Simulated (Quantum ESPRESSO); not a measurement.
# 1T-ZrS2, 2 layers, AA stacking, stepped through the field along the normal, part 2 of 4

Aim: how the results for 1T-ZrS2, 2 layers, AA stacking change with the field along the normal.

Quantum ESPRESSO 7.5; plane-wave DFT, PBE, GBRV ultrasoft pseudopotentials.

So far. Step 2 (Variable-cell relaxation of the reference):  The last row is no step: it is a fresh SCF in the final cell with a new plane-wave basis, +0 meV from the row before.

### 3. SCF with pw.x, 0 V/Å

The self-consistent run of this member.

Level of this step: plane-wave DFT, PBE, GBRV ultrasoft pseudopotentials (Quantum ESPRESSO 7.5).

m0.scf.in reads:

```
&control
  prefix = 'm0.scf'
  outdir = './out'
  pseudo_dir = './pseudo'
  calculation = 'scf'
  tprnfor = .true.
  tefield = .true.
  dipfield = .true.
/
&system
  ibrav = 0
  nat = 6
  ntyp = 2
  ecutwfc = 40
  ecutrho = 200
  occupations = 'smearing'
  smearing = 'fd'
  degauss = 0.002
  edir = 3
  emaxpos = 0.97
  eopreg = 0.04
  eamp = 0.0
  nbnd = 30
/
&electrons
  conv_thr = 1e-09
  mixing_beta = 0.4
  electron_maxstep = 120
  mixing_mode = 'plain'
/
ATOMIC_SPECIES
  S   32.0600  s_pbe_v1.4.uspp.F.UPF
  Zr  91.2240  zr_pbe_v1.uspp.F.UPF
CELL_PARAMETERS angstrom
  3.64344087900000 0.00000000000000 0.00000000000000
  -1.82172044000000 3.15531235900000 0.00000000000000
  0.00000000000000 0.00000000000000 26.50160826000000
ATOMIC_POSITIONS crystal
  S   0.666666666700 0.333333333300 0.336129368100
  Zr  0.000000000000 0.000000000000 0.391224211600
  S   0.333333333300 0.666666666700 0.446208298700
  S   0.666666666700 0.333333333300 0.553791701300
  Zr  0.000000000000 0.000000000000 0.608775788400
  S   0.333333333300 0.666666666700 0.663870631900
K_POINTS automatic
  12 12 1 0 0 0
```

Started as:

```console
> OMP_NUM_THREADS=1 mpirun -n 4 pw.x -nk 4 -in m0.scf.in > m0.scf.out
```

Output:

```text
[banner, memory and clock lines left out]
Program PWSCF v.7.5 starts
[citation notice left out]

[...]
bravais-lattice index     =            0
     lattice parameter (alat)  =       6.8851  a.u.
     unit-cell volume          =    2055.9991 (a.u.)^3
     number of atoms/cell      =            6
     number of atomic types    =            2
     number of electrons       =        48.00
     number of Kohn-Sham states=           30
     kinetic-energy cutoff     =      40.0000  Ry
     charge density cutoff     =     200.0000  Ry
     scf convergence threshold =      1.0E-09
     mixing beta               =       0.4000
     number of iterations used =            8  plain     mixing
     Exchange-correlation= SLA  PW   PBE  PBE
                           (   1   4   3   4   0   0   0)

[...]
PseudoPot. # 1 for S  read from file:
     ./pseudo/s_pbe_v1.4.uspp.F.UPF
     Pseudo is Ultrasoft + core correction, Zval =  6.0
     Generated by new atomic code, or converted to UPF format
     Using radial grid of  907 points,  6 beta functions with:
                l(1) =   0
                l(2) =   0
                l(3) =   1
                l(4) =   1
                l(5) =   2
                l(6) =   2
     Q(r) pseudized with  8 coefficients,  rinner =    1.300   1.300   1.300
                                                       1.300   1.300

     PseudoPot. # 2 for Zr read from file:
     ./pseudo/zr_pbe_v1.uspp.F.UPF
     Pseudo is Ultrasoft + core correction, Zval = 12.0
     Generated by new atomic code, or converted to UPF format
     Using radial grid of  887 points,  6 beta functions with:
                l(1) =   0
                l(2) =   0
                l(3) =   1
                l(4) =   1
                l(5) =   2
                l(6) =   2
     Q(r) pseudized with  6 coefficients,  rinner =    1.200   1.200   1.200
                                                       1.200   1.200

     atomic species   valence    mass     pseudopotential
     S                 6.00    32.06000     S ( 1.00)
     Zr               12.00    91.22400     Zr( 1.00)

     No symmetry found

[...]
number of k points=    74  Fermi-Dirac smearing, width (Ry)=  0.0020
[...]
Dense  grid:    98217 G-vectors     FFT dimensions: (  32,  32, 225)

     Smooth grid:    70077 G-vectors     FFT dimensions: (  27,  27, 216)

     Initial potential from superposition of free atoms

     starting charge      47.9956, renormalised to      48.0000

     negative rho (up, down):  1.236E-01 0.000E+00

     Adding external electric field

     Computed dipole along edir(3) :
        Dipole               -0.0000 Ry au,         -0.0000 Debye
        Dipole field         -0.0000 Ry au,

        Potential amp.        0.0000 Ry
        Total length         48.0776 bohr

     Starting wfcs are   42 randomized atomic wfcs

     per-process dynamical memory:   140.7 Mb

     Self-consistent Calculation

     iteration #  1     ecut=    40.00 Ry     beta= 0.40
     Davidson diagonalization with overlap
     ethr =  1.00E-02,  avg # of iterations =  2.0

     Threshold (ethr) on eigenvalues was too large:
     Diagonalizing with lowered threshold

     Davidson diagonalization with overlap
     ethr =  8.13E-04,  avg # of iterations =  1.7

     negative rho (up, down):  1.253E-01 0.000E+00

     Adding external electric field

     Computed dipole along edir(3) :
        Dipole               -0.0003 Ry au,         -0.0008 Debye
        Dipole field         -0.0000 Ry au,

        Potential amp.        0.0002 Ry
        Total length         48.0776 bohr

     total energy              =    -295.31035596 Ry
     estimated scf accuracy    <       0.39704538 Ry

     iteration #  2     ecut=    40.00 Ry     beta= 0.40
[...]
negative rho (up, down):  1.266E-01 0.000E+00

[...]
Dipole                0.0008 Ry au,          0.0020 Debye
[...]
total energy              =    -295.36589769 Ry
     estimated scf accuracy    <       0.07208677 Ry

     iteration #  3     ecut=    40.00 Ry     beta= 0.40
[...]
negative rho (up, down):  1.277E-01 0.000E+00

[...]
Dipole               -0.0015 Ry au,         -0.0037 Debye
[...]
total energy              =    -295.38186350 Ry
     estimated scf accuracy    <       0.01134464 Ry

     iteration #  4     ecut=    40.00 Ry     beta= 0.40
[...]
negative rho (up, down):  1.288E-01 0.000E+00

[...]
Dipole                0.0077 Ry au,          0.0197 Debye
[...]
total energy              =    -295.38263761 Ry
     estimated scf accuracy    <       0.00270538 Ry

     iteration #  5     ecut=    40.00 Ry     beta= 0.40
[...]
negative rho (up, down):  1.288E-01 0.000E+00

[...]
Dipole               -0.0053 Ry au,         -0.0134 Debye
[...]
total energy              =    -295.38297860 Ry
     estimated scf accuracy    <       0.00074614 Ry

     iteration #  6     ecut=    40.00 Ry     beta= 0.40
[...]
negative rho (up, down):  1.288E-01 0.000E+00

[...]
Dipole                0.0018 Ry au,          0.0045 Debye
[...]
total energy              =    -295.38291301 Ry
     estimated scf accuracy    <       0.00032651 Ry

[...]
iteration # 11     ecut=    40.00 Ry     beta= 0.40
[...]
negative rho (up, down):  1.287E-01 0.000E+00

[...]
Dipole               -0.0001 Ry au,         -0.0002 Debye
[...]
total energy              =    -295.38301479 Ry
     estimated scf accuracy    <       0.00000013 Ry

     iteration # 12     ecut=    40.00 Ry     beta= 0.40
[...]
negative rho (up, down):  1.287E-01 0.000E+00

[...]
Dipole                0.0000 Ry au,          0.0001 Debye
[...]
total energy              =    -295.38301482 Ry
     estimated scf accuracy    <       0.00000003 Ry

     iteration # 13     ecut=    40.00 Ry     beta= 0.40
[...]
negative rho (up, down):  1.287E-01 0.000E+00

[...]
Dipole               -0.0000 Ry au,         -0.0000 Debye
[...]
total energy              =    -295.38301482 Ry
     estimated scf accuracy    <       0.00000003 Ry

     iteration # 14     ecut=    40.00 Ry     beta= 0.40
[...]
negative rho (up, down):  1.287E-01 0.000E+00

[...]
Dipole                0.0000 Ry au,          0.0001 Debye
[...]
End of self-consistent calculation

          k = 0.0000 0.0000 0.0000 (  8651 PWs)   bands (ev):

   -49.2651 -49.2650 -27.3363 -27.3358 -27.1761 -27.1761 -27.1761 -27.1761
   -12.9987 -12.8125 -11.8534 -11.6095  -4.5740  -3.9259  -3.0585  -3.0585
    -3.0305  -3.0305  -1.7244  -0.7307  -0.4825  -0.4825  -0.3907  -0.3907
     1.2592   1.2592   1.2827   1.2827   2.0940   2.3166

          k = 0.0000 0.0962 0.0000 (  8682 PWs)   bands (ev):

   -49.2637 -49.2636 -27.3321 -27.3317 -27.1954 -27.1953 -27.1802 -27.1802
   -12.9259 -12.7406 -11.8574 -11.6246  -4.4870  -3.8575  -3.2428  -3.1442
    -3.0188  -2.9849  -1.4800  -0.9836  -0.8614  -0.6936  -0.6198  -0.5878
     1.3213   1.3543   1.5079   1.5337   2.1811   2.4440

[...]
the Fermi energy is     0.1160 ev

!    total energy              =    -295.38301483 Ry
     estimated scf accuracy    <          1.6E-10 Ry
     smearing contrib. (-TS)   =      -0.00000000 Ry
     internal energy E=F+TS    =    -295.38301483 Ry

     The total energy is F=E-TS. E is the sum of the following terms:
     one-electron contribution =   -2162.99077164 Ry
     hartree contribution      =    1085.00394540 Ry
     xc contribution           =     -69.39496846 Ry
     ewald contribution        =     851.99877988 Ry
     electric field correction =       0.00000000 Ry

     convergence has been achieved in  14 iterations

     negative rho (up, down):  1.287E-01 0.000E+00

     Forces acting on atoms (cartesian axes, Ry/au):

     atom    1 type  1   force =    -0.00000005    0.00000001   -0.00348234
     atom    2 type  2   force =    -0.00000006   -0.00000012   -0.00307577
     atom    3 type  1   force =    -0.00000000    0.00000002   -0.00066283
     atom    4 type  1   force =    -0.00000003   -0.00000000    0.00066541
     atom    5 type  2   force =     0.00000011    0.00000006    0.00307275
     atom    6 type  1   force =     0.00000003    0.00000003    0.00348278

     Total force =     0.006636     Total SCF correction =     0.000045

[...]
```

Wall time 2.9 min (4 MPI ranks of Arm Neoverse V1, shared host); peak memory 0.97 GiB.

This step gave:

| Property | Result |
| --- | --- |
| free energy | -4018.8907 eV |
| Fermi energy | 0.116 eV |
| dipole along the normal | 2.08e-5 e·Å |
| valence top, on the run's zero | -0.3907 eV |
| conduction bottom, on the run's zero | 0.6342 eV |
| gap by band count | 1.025 eV |

### 4. Potential by pp.x, 0 V/Å

plot_num = 11 writes the bare and Hartree potential, from which vacuum levels or, in a crystal, the mean potential are read.

m0.pot.in reads:

```
&inputpp
  prefix = 'm0.scf'
  outdir = './out'
  filplot = 'm0.pot.dat'
  plot_num = 11
/
```

Started as:

```console
> OMP_NUM_THREADS=1 mpirun -n 4 pp.x -in m0.pot.in > m0.pot.out
```

Output:

```text
[banner, memory and clock lines left out]
Program POST-PROC v.7.5 starts

          URL

     ./out/m0.scf.save/

     IMPORTANT: XC functional enforced from input :
     Exchange-correlation= PBE
                           (   1   4   3   4   0   0   0)
     Any further DFT definition will be discarded
     Please, verify this is what you really want

     negative rho (up, down):  1.287E-01 0.000E+00

     Adding external electric field

     Computed dipole along edir(3) :
        Dipole                0.0000 Ry au,          0.0001 Debye
        Dipole field          0.0000 Ry au,

        Potential amp.       -0.0000 Ry
        Total length         48.0776 bohr

     Calling punch_plot, plot_num =  11

     Adding external electric field

     Computed dipole along edir(3) :
        Dipole                0.0000 Ry au,          0.0001 Debye
        Dipole field          0.0000 Ry au,

        Potential amp.       -0.0000 Ry
        Total length         48.0776 bohr

     Writing data to file  m0.pot.dat
     Message from routine chdens:
     namelist plot not found or invalid, exiting
```

Run time: 1.1 s. Hardware: 4 MPI ranks; peak memory 0.11 GiB; 4.2 s of CPU time.

Numbers from this step:

```
slope of the potential above                                          : 1.20e-5 eV/Å
upper vacuum line continued to the top atoms, over the valence top    : 6.387 eV
slope of the potential below                                          : -8.40e-6 eV/Å
lower vacuum line continued to the bottom atoms, over the valence top : 6.388 eV
vacuum level at the upper face over the valence top of the mesh       : 6.387 eV
vacuum level at the lower face over the valence top of the mesh       : 6.388 eV
```

Electrostatic potential energy of an electron, with the sawtooth; zero at the highest filled level of the SCF mesh. The potential energy, planar mean by z:

```csv
z (Å),"potential energy, planar mean (eV)"
0.0,6.39
0.5,6.39
1.0,6.39
1.5,6.39
2.0,6.39
2.5,6.39
3.0,6.39
3.5,6.39
4.0,6.39
4.5,6.39
5.0,6.39
5.5,6.39
6.0,6.38
6.5,6.37
7.0,6.29
7.5,5.92
8.0,4.12
8.5,-3.32
9.0,-9.02
9.5,-5.68
10.0,-14.1
10.5,-19.3
11.0,-7.75
11.5,-7.74
12.0,-7.50
12.5,1.60
13.0,5.17
13.5,5.17
14.0,1.62
14.5,-7.48
15.0,-7.75
15.5,-7.73
16.0,-19.3
16.5,-14.2
17.0,-5.67
17.5,-9.02
18.0,-3.35
18.5,4.11
19.0,5.92
19.5,6.29
20.0,6.37
20.5,6.38
21.0,6.39
21.5,6.39
22.0,6.39
22.5,6.39
23.0,6.39
23.5,6.39
24.0,6.39
24.5,6.39
25.0,6.39
25.5,6.39
26.0,6.39
```

(Part 2 of 4 ends here.)

[Logs are printed without paths, hosts, clocks, repeated set-up lines and the standing remarks that a program may print on its own settings, such as how far it seeks lower states.]

[Hosts, paths, dates, database ids (printed as entryN), source tags and the programs' standing remarks are cut or masked in the printed files.]

[Maps of the electrostatic potential energy from the unnamed code leave out the sawtooth potential of an applied field or a dipole correction, so their vacuum need not be flat; planar profiles and work functions include it.]
